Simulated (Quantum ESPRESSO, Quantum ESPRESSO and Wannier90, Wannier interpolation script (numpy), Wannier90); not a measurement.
**1T MoBrI monolayer: intrinsic Hall effects**

Wanted: a Wannier model of 1T MoBrI monolayer with spin–orbit coupling, checked against the run, and its Hall response.

Program: Quantum ESPRESSO and Wannier90. Level of theory: PBE, plane waves, spinors with spin–orbit coupling; Wannier interpolation. Results are calculated unless marked as measured.

**1. The starting structure**

The cell holds 3 atoms: 1 Mo, 1 Br and 1 I. Cell: a = 3.890 Å, b = 3.890 Å, c = 16.260 Å, α = 90.0°, β = 90.0°, γ = 120.0°. own sheet built from covalent radii, 13 A of vacuum; start for a relaxation. Vacuum lies along c.

 

**2. Coarse relaxation**

The built sheet is only a guess, so atoms and in-plane cell are relaxed first, cheaply: no spin–orbit coupling and a coarse mesh. The height of the cell is held.

Contents of relax.in:

```
&control
  calculation = 'vc-relax', prefix = 'w', outdir = './tmp', pseudo_dir = './pseudo', forc_conv_thr = 2e-03, etot_conv_thr = 1e-5, nstep = 45
/
&system
  ibrav = 0, nat = 3, ntyp = 3
  ecutwfc = 72
  occupations = 'smearing', smearing = 'fd', degauss = 0.003675
  nspin = 2
  starting_magnetization(1) = 0.214
/
&electrons
  conv_thr = 1e-09, mixing_beta = 0.4, electron_maxstep = 100
/
&ions
/
&cell
  cell_dofree = '2Dxy', press_conv_thr = 2.0
/
CELL_PARAMETERS angstrom
 3.8896200000 0.0000000000 0.0000000000
 -1.9448100000 3.3685100000 0.0000000000
 0.0000000000 0.0000000000 16.2600000000
ATOMIC_SPECIES
 Mo 1.0 Mo.upf
 Br 1.0 Br.upf
 I 1.0 I.upf
ATOMIC_POSITIONS crystal
 Mo 0.0000000000 0.0000000000 0.5065031600
 Br 0.3333333300 0.6666666700 0.5970418200
 I 0.6666666700 0.3333333300 0.3964550300
K_POINTS automatic
 5 5 1 0 0 0
```

Command:

```console
$ OMP_NUM_THREADS=1 mpirun -n 4 pw.x -nk 4 -in relax.in > relax.out
```

Output:

```text
[excerpt: banner, timings and solver notes left out]
Program PWSCF v.7.5 starts
     bravais-lattice index     =            0
     lattice parameter (alat)  =       7.3503  a.u.
     unit-cell volume          =    1437.6798 (a.u.)^3
     number of atoms/cell      =            3
     number of atomic types    =            3
     number of electrons       =        28.00
     number of Kohn-Sham states=           18
[...]
Called by *egterg:
     Called by h_psi:
                                        0.00s GPU  (    1114 calls)
     General routines
     Parallel routines
=------------------------------------------------------------------------------=
   JOB DONE.
=------------------------------------------------------------------------------=
=------------------------------------------------------------------------------=
   JOB DONE.
=------------------------------------------------------------------------------=
[key lines of the parts left out:]
!    total energy              =    -197.87339745 Ry
total magnetization       =     2.00 Bohr mag/cell
the Fermi energy is     1.3704 ev
convergence has been achieved in  16 iterations
```

Run time: 4.2 min. Hardware: 4 MPI ranks of Arm Neoverse N1, shared host; 17 min of CPU time.

Over 6 geometries the lattice constant goes from 3.890 to 3.861 Å and the thickness between the outer atoms from 3.26 to 3.16 Å; the total force ends at 0.025 eV/Å.

**3. Relaxation**

A finer mesh and a tighter force limit carry the relaxation on; a new start also renews the basis for the changed cell.

Contents of relax.in:

```
&control
  calculation = 'vc-relax', prefix = 'w', outdir = './tmp', pseudo_dir = './pseudo', forc_conv_thr = 4e-04, etot_conv_thr = 1e-5, nstep = 45
/
&system
  ibrav = 0, nat = 3, ntyp = 3
  ecutwfc = 72
  occupations = 'smearing', smearing = 'fd', degauss = 0.003675
  nspin = 2
  starting_magnetization(1) = 0.214
/
&electrons
  conv_thr = 1e-09, mixing_beta = 0.4, electron_maxstep = 100
/
&ions
/
&cell
  cell_dofree = '2Dxy', press_conv_thr = 0.5
/
CELL_PARAMETERS angstrom
 3.8605729216 0.0000000000 0.0000000000
 -1.9302864608 3.3433542233 0.0000000000
 0.0000000000 0.0000000000 16.2600000000
ATOMIC_SPECIES
 Mo 1.0 Mo.upf
 Br 1.0 Br.upf
 I 1.0 I.upf
ATOMIC_POSITIONS crystal
 Mo 0.0000000000 0.0000000000 0.5036363492
 Br 0.3333333333 0.6666666667 0.5953419088
 I 0.6666666667 0.3333333333 0.4010217520
K_POINTS automatic
 7 7 1 0 0 0
```

Output:

```text
[excerpt: banner, timings and solver notes left out]
[banner, memory and clock lines left out]
     bravais-lattice index     =            0
     lattice parameter (alat)  =       7.2954  a.u.
     unit-cell volume          =    1416.2871 (a.u.)^3
     number of atoms/cell      =            3
     number of atomic types    =            3
     number of electrons       =        28.00
[...]
-0.00000020  -0.00000000   0.00000000           -0.03       -0.00        0.00
   0.00000000  -0.00000020   0.00000000            0.00       -0.03        0.00
   0.00000000   0.00000000  -0.00000441            0.00        0.00       -0.65
     XML data file, charge density, pseudopotentials, collected wavefunctions
                                        0.00s GPU  (    2081 calls)
                                        0.00s GPU  (    2081 calls)
[key lines of the parts left out:]
!    total energy              =    -197.87454193 Ry
total magnetization       =     2.00 Bohr mag/cell
the Fermi energy is     1.3428 ev
convergence has been achieved in  16 iterations
```

It took 7.3 min on 4 MPI ranks; 29 min of CPU time.

Over 11 geometries the lattice constant goes from 3.861 to 3.872 Å and the thickness between the outer atoms from 3.16 to 3.15 Å; the total force ends at 0.012 eV/Å.

**4. The state with spin–orbit coupling**

Anomalous and spin Hall currents need spin–orbit coupling here, so the states are spinors from the start. The run fixes the density and the energy scale for the windows of the Wannier step. With the coupling on, the direction of the moments lowers the symmetry and decides which components may be finite.

Starting order: parallel moments, majority spin along (0.00, 0.00, 1.00).

Contents of scf.in:

```
&control
  calculation = 'scf', prefix = 'w', outdir = './tmp', pseudo_dir = './pseudo'
/
&system
  ibrav = 0, nat = 3, ntyp = 3
  ecutwfc = 68
  occupations = 'smearing', smearing = 'fd', degauss = 0.003675
  nbnd = 39
  noncolin = .true., lspinorb = .true.
  starting_magnetization(1) = 0.214, angle1(1) = 0.0000, angle2(1) = 0.0000
/
&electrons
  conv_thr = 1e-09, mixing_beta = 0.4, mixing_mode = 'plain', electron_maxstep = 100
/
CELL_PARAMETERS angstrom
 3.87219146 0.00000000 0.00000000
 -1.93609573 3.35341617 0.00000000
 0.00000000 0.00000000 16.26000000
ATOMIC_SPECIES
 Mo 1.0 Mo.upf
 Br 1.0 Br.upf
 I 1.0 I.upf
ATOMIC_POSITIONS crystal
 Mo 0.00000000 0.00000000 0.50303527
 Br 0.33333333 0.66666667 0.59539228
 I 0.66666667 0.33333333 0.40157246
K_POINTS automatic
 6 6 1 0 0 0
```

Command:

```console
$ OMP_NUM_THREADS=1 mpirun -n 4 pw.x -nk 4 -in scf.in > scf.out
```

Output:

```text
[excerpt: banner, timings and solver notes left out]
[banner, memory and clock lines left out]
     bravais-lattice index     =            0
     lattice parameter (alat)  =       7.3174  a.u.
     unit-cell volume          =    1424.8246 (a.u.)^3
     number of atoms/cell      =            3
     number of atomic types    =            3
     number of electrons       =        28.00
     number of Kohn-Sham states=           39
     kinetic-energy cutoff     =      68.0000  Ry
     charge density cutoff     =     272.0000  Ry
     scf convergence threshold =      1.0E-09
     mixing beta               =       0.4000
     number of iterations used =            8  plain     mixing
     Exchange-correlation= PBE
                           (   1   4   3   4   0   0   0)
     Noncollinear calculation with spin-orbit
     celldm(1)=   7.317381  celldm(2)=   0.000000  celldm(3)=   0.000000
     celldm(4)=   0.000000  celldm(5)=   0.000000  celldm(6)=   0.000000
     crystal axes: (cart. coord. in units of alat)
               a(1) = (   1.000000   0.000000   0.000000 )
               a(2) = (  -0.500000   0.866025   0.000000 )
               a(3) = (   0.000000   0.000000   4.199173 )
     reciprocal axes: (cart. coord. in units 2 pi/alat)
               b(1) = (  1.000000  0.577350 -0.000000 )
               b(2) = (  0.000000  1.154701  0.000000 )
               b(3) = (  0.000000 -0.000000  0.238142 )
     PseudoPot. # 1 for Mo read from file:
     ./pseudo/Mo.upf
     Pseudo is Norm-conserving + core correction, Zval = 14.0
     Generated using ONCVPSP code by D. R. Hamann
     PseudoPot. # 2 for Br read from file:
     ./pseudo/Br.upf
     Pseudo is Norm-conserving + core correction, Zval =  7.0
     Generated using ONCVPSP code by D. R. Hamann
     PseudoPot. # 3 for I  read from file:
     ./pseudo/I.upf
     Pseudo is Norm-conserving + core correction, Zval =  7.0
     Generated using ONCVPSP code by D. R. Hamann
     atomic species   valence    mass     pseudopotential
     Mo               14.00     1.00000     Mo( 1.00)
     Br                7.00     1.00000     Br( 1.00)
     I                 7.00     1.00000     I ( 1.00)
      6 Sym. Ops. (no inversion) found
   Cartesian axes
     site n.     atom                  positions (alat units)
         1        Mo     tau(   1) = (   0.0000000   0.0000000   2.1123319  )
[... cut ...]
    -0.0872   0.2075   0.8007   1.2174   1.4529   1.9907   2.2434   2.3606
     2.5642   2.8846   5.1256   5.2390   5.6099   5.7548   6.0254
          k = 0.1667 0.4811 0.0000 ( 13483 PWs)   bands (ev):
   -60.3922 -59.2441 -36.0303 -35.5535 -33.8609 -33.1846 -32.9246 -32.5282
   -15.2291 -15.2073 -12.9244 -12.8980  -5.2406  -5.0562  -4.6349  -4.4894
    -3.9145  -3.7787  -3.5949  -3.4985  -3.4065  -3.2236  -2.8635  -2.7336
    -0.1393   0.5224   0.7143   1.0532   1.9633   2.1374   2.3328   2.7437
     2.9025   3.5091   5.0327   5.3587   5.9121   6.1725   6.4869
          k = 0.3333 0.5774 0.0000 ( 13476 PWs)   bands (ev):
   -60.3918 -59.2438 -36.0327 -35.5540 -33.8651 -33.1861 -32.9242 -32.5328
   -15.1873 -15.1701 -12.8311 -12.8021  -4.8618  -4.7649  -4.7583  -4.5520
    -4.4710  -4.2522  -3.6458  -3.5842  -3.5176  -3.2911  -3.1640  -3.0705
     0.2033   0.5771   0.5853   1.6958   1.8478   2.1231   2.1307   2.7431
     2.7450   3.3256   5.4617   5.8420   6.3118   6.5689   6.8608
          k =-0.1667 0.2887 0.0000 ( 13517 PWs)   bands (ev):
   -60.3931 -59.2451 -36.0229 -35.5518 -33.8482 -33.1797 -32.9262 -32.5149
   -15.3583 -15.3229 -13.1828 -13.1633  -4.7261  -4.6003  -4.4633  -4.3708
    -3.9381  -3.7861  -3.5194  -3.4118  -2.9506  -2.7911  -2.3222  -2.2209
    -0.0985   0.2817   0.7579   1.2406   1.3894   2.0308   2.2527   2.3354
     2.5456   2.9100   5.1312   5.2328   5.6188   5.7531   6.0253
          k =-0.1667 0.4811 0.0000 ( 13483 PWs)   bands (ev):
   -60.3922 -59.2441 -36.0302 -35.5535 -33.8609 -33.1847 -32.9245 -32.5283
   -15.2356 -15.2006 -12.9168 -12.9057  -5.2397  -5.0591  -4.6114  -4.5108
    -3.8840  -3.8142  -3.6072  -3.4725  -3.4223  -3.2218  -2.8968  -2.6989
    -0.1426   0.5223   0.7437   1.0498   1.9560   2.1603   2.3100   2.7397
     2.8933   3.5156   5.0234   5.3633   5.9024   6.1761   6.4727
          k =-0.3333 0.5774 0.0000 ( 13476 PWs)   bands (ev):
   -60.3918 -59.2438 -36.0325 -35.5541 -33.8651 -33.1862 -32.9240 -32.5330
   -15.1971 -15.1599 -12.8189 -12.8144  -4.9084  -4.7409  -4.6844  -4.6076
    -4.4177  -4.3149  -3.6731  -3.5743  -3.4261  -3.3327  -3.2420  -3.0157
     0.1912   0.4603   0.7446   1.6980   1.9655   1.9818   2.1597   2.7029
     2.7459   3.3349   5.4549   5.8419   6.2431   6.6264   6.9193
     the Fermi energy is     1.3374 ev
!    total energy              =    -197.88439850 Ry
     estimated scf accuracy    <          7.5E-10 Ry
     smearing contrib. (-TS)   =      -0.00067763 Ry
     internal energy E=F+TS    =    -197.88372087 Ry
     The total energy is F=E-TS. E is the sum of the following terms:
     one-electron contribution =    -642.84559701 Ry
     hartree contribution      =     323.46945832 Ry
     xc contribution           =     -38.99545295 Ry
     ewald contribution        =     160.48787076 Ry
     total magnetization       =    -0.00     0.00     1.99 Bohr mag/cell
     absolute magnetization    =     2.06 Bohr mag/cell
     convergence has been achieved in  12 iterations
     XML data file, charge density, pseudopotentials, collected wavefunctions
                                        0.00s GPU  (     233 calls)
                                        0.00s GPU  (     233 calls)
```

It took 2.4 min on 4 MPI ranks; 9.7 min of CPU time.

This step gave:

```yaml
fermi_energy: 1.337 eV
magnetization: 0, 0, 1.99 μB
absolute_magnetization: 2.06 μB
```

Spin moment in the sphere by atom:

```csv
atom,x (μB),y (μB),z (μB),size
Mo1,0.00,0.00,1.55,1.55
Br2,0.00,0.00,0.02,0.02
I3,0.00,0.00,0.00,0.00
```

The run ends ferromagnetic, in the typed pattern.

**5. States along a path**

A path that lies mostly off the mesh serves as the test of the interpolation.

Contents of bands.in:

```
&control
  calculation = 'bands', prefix = 'w', outdir = './tmp', pseudo_dir = './pseudo', verbosity = 'low'
/
&system
  ibrav = 0, nat = 3, ntyp = 3
  ecutwfc = 68
  occupations = 'smearing', smearing = 'fd', degauss = 0.003675
  nbnd = 39
  noncolin = .true., lspinorb = .true.
  starting_magnetization(1) = 0.214, angle1(1) = 0.0000, angle2(1) = 0.0000
/
&electrons
  conv_thr = 1e-09, mixing_beta = 0.4, mixing_mode = 'plain', electron_maxstep = 100, diago_full_acc = .true.
/
CELL_PARAMETERS angstrom
 3.87219146 0.00000000 0.00000000
 -1.93609573 3.35341617 0.00000000
 0.00000000 0.00000000 16.26000000
ATOMIC_SPECIES
 Mo 1.0 Mo.upf
 Br 1.0 Br.upf
 I 1.0 I.upf
ATOMIC_POSITIONS crystal
 Mo 0.00000000 0.00000000 0.50303527
 Br 0.33333333 0.66666667 0.59539228
 I 0.66666667 0.33333333 0.40157246
K_POINTS crystal_b
4
 0.00000000 0.00000000 0.00000000 10
 0.50000000 -0.00000000 0.00000000 10
 0.33333333 0.33333333 0.00000000 10
 0.00000000 0.00000000 0.00000000 10
```

Command:

```console
$ OMP_NUM_THREADS=1 mpirun -n 4 pw.x -nk 4 -in bands.in > bands.out
```

Output:

```text
[excerpt: banner, timings and solver notes left out]
[banner, memory and clock lines left out]
     bravais-lattice index     =            0
     lattice parameter (alat)  =       7.3174  a.u.
     unit-cell volume          =    1424.8246 (a.u.)^3
     number of atoms/cell      =            3
     number of atomic types    =            3
     number of electrons       =        28.00
     number of Kohn-Sham states=           39
     kinetic-energy cutoff     =      68.0000  Ry
     charge density cutoff     =     272.0000  Ry
     Exchange-correlation= PBE
[...]
2.9325   3.1548   3.5475   3.7335   4.6281   4.7135   4.9022
          k = 0.0000 0.0000 0.0000 ( 13581 PWs)   bands (ev):
   -60.3946 -59.2466 -36.0108 -35.5489 -33.8270 -33.1711 -32.9288 -32.4924
   -15.5736 -15.5358 -13.5299 -13.5087  -5.2048  -4.9341  -3.8365  -3.6080
    -3.5754  -3.2890  -2.7930  -2.7706  -1.7333  -1.6992  -1.2797  -1.2050
    -0.2573  -0.2553   0.1335   1.0083   1.0173   1.3635   2.3848   2.6587
     3.0224   3.2343   3.4318   3.6235   4.5184   4.6029   4.8122
     XML data file, pseudopotentials, collected wavefunctions
                                        0.00s GPU  (     591 calls)
                                        0.00s GPU  (     591 calls)
```

Elapsed: 4.6 min, on 4 MPI ranks; 19 min of CPU time.

**6. Non-self-consistent run**

This interface needs every point of a uniform mesh, without symmetry, and many empty states for the outer window.

Contents of nscf.in:

```
&control
  calculation = 'nscf', prefix = 'w', outdir = './tmp', pseudo_dir = './pseudo', verbosity = 'low'
/
&system
  ibrav = 0, nat = 3, ntyp = 3
  ecutwfc = 68
  occupations = 'smearing', smearing = 'fd', degauss = 0.003675
  nbnd = 102
  noncolin = .true., lspinorb = .true.
  starting_magnetization(1) = 0.214, angle1(1) = 0.0000, angle2(1) = 0.0000
  nosym = .true., noinv = .true.
/
&electrons
  conv_thr = 1e-09, mixing_beta = 0.4, mixing_mode = 'plain', electron_maxstep = 100, diago_full_acc = .true.
/
CELL_PARAMETERS angstrom
 3.87219146 0.00000000 0.00000000
 -1.93609573 3.35341617 0.00000000
 0.00000000 0.00000000 16.26000000
ATOMIC_SPECIES
 Mo 1.0 Mo.upf
 Br 1.0 Br.upf
 I 1.0 I.upf
ATOMIC_POSITIONS crystal
 Mo 0.00000000 0.00000000 0.50303527
 Br 0.33333333 0.66666667 0.59539228
 I 0.66666667 0.33333333 0.40157246
K_POINTS crystal
16
 0.0000000000 0.0000000000 0.0000000000 0.06250000
 0.0000000000 0.2500000000 0.0000000000 0.06250000
 0.0000000000 0.5000000000 0.0000000000 0.06250000
 ... (the rest of the uniform mesh)
```

Command:

```console
$ OMP_NUM_THREADS=1 mpirun -n 4 pw.x -nk 4 -in nscf.in > nscf.out
```

Output:

```text
[excerpt: banner, timings and solver notes left out]
[banner, memory and clock lines left out]
     bravais-lattice index     =            0
     lattice parameter (alat)  =       7.3174  a.u.
     unit-cell volume          =    1424.8246 (a.u.)^3
     number of atoms/cell      =            3
     number of atomic types    =            3
     number of electrons       =        28.00
     number of Kohn-Sham states=          102
     kinetic-energy cutoff     =      68.0000  Ry
     charge density cutoff     =     272.0000  Ry
[...]
11.5283  11.5949  11.6642  11.7357  12.0929  12.1726  12.4591  12.6206
    13.7114  13.8002  14.1961  14.3277  14.3364  14.4120  14.6321  14.7860
    15.0936  15.2245  15.2772  15.4090  15.5968  15.7156  15.9432  16.0359
    16.2803  16.3938  16.5473  16.6985  17.0478  17.2007  17.6871  17.8209
    18.0305  18.1489  18.1788  18.3430  19.1789  19.2760
     the Fermi energy is     1.4571 ev
     (compare with:     1.3374 eV, computed in scf)
     XML data file, pseudopotentials, collected wavefunctions
                                        0.00s GPU  (     317 calls)
                                        0.00s GPU  (     317 calls)
```

Elapsed: 8.5 min, on 4 MPI ranks; 34 min of CPU time.

**7. Overlaps, projections and spin matrices**

Overlaps between neighbouring points give spreads and the position operator; the spin matrices serve the spin current.

Contents of pw2wan.in:

```
&inputpp
  outdir = './tmp', prefix = 'w', seedname = 'w'
  write_mmn = .true., write_amn = .true., write_spn = .true., spn_formatted = .true.
/
```

Command:

```console
$ OMP_NUM_THREADS=1 mpirun -n 4 pw2wannier90.x -in pw2wan.in > pw2wannier90.out
```

Output:

```text
[excerpt: banner, timings and solver notes left out]
[banner, memory and clock lines left out]
     Reading nscf_save data
     ./tmp/w.save/
     IMPORTANT: XC functional enforced from input :
     Exchange-correlation= PBE
                           (   1   4   3   4   0   0   0)
     Any further DFT definition will be discarded
     Please, verify this is what you really want
     Reading collected, re-writing distributed wavefunctions
      Spin CASE ( non-collinear )
  Wannier mode is: standalone
  -----------------
  *** Reading nnkp
  -----------------
[...]
0.000000    0.000000    2.112352  2  1  1    1.000000
[... cut ...]
  *** Compute  A projections
  Number of local k points =       16
  AMN calculated
  ---------------
  *** Compute  M
  ---------------
  Number of local k points =       16
  MMN calculated
  ------------------
  *** Compute  Spin
  ------------------
  Number of local k points =       16
  SPIN calculated
  *** Orbital terms are not computed
  *** SHC terms are not computed
  ----------------
  *** Write bands
  ----------------
  *** Plot info is not printed
  *** Parity info is not printed
  ------------
  *** Stop pp
  ------------
     Internal routines:
     Internal routines:
```

Elapsed: 62 s, on 4 MPI ranks; 4.1 min of CPU time.

[end of part 1 of 3]

[Logs and program files are shortened in this print: banners, set-up blocks, solver, clock and traceback lines can be left out without a mark of their own.]

[Logs are printed without paths, hosts, clocks, repeated set-up lines and the standing remarks that a program may print on its own settings, such as how far it seeks lower states.]

[Hosts, paths, dates, database ids (printed as entryN), source tags and the programs' standing remarks are cut or masked in the printed files.]

[Where a cell is said to come from a database of computed structures, the database is the Materials Project.]

[Lattice constants of own cells that a recipe calls measured were typed without a cited source.]
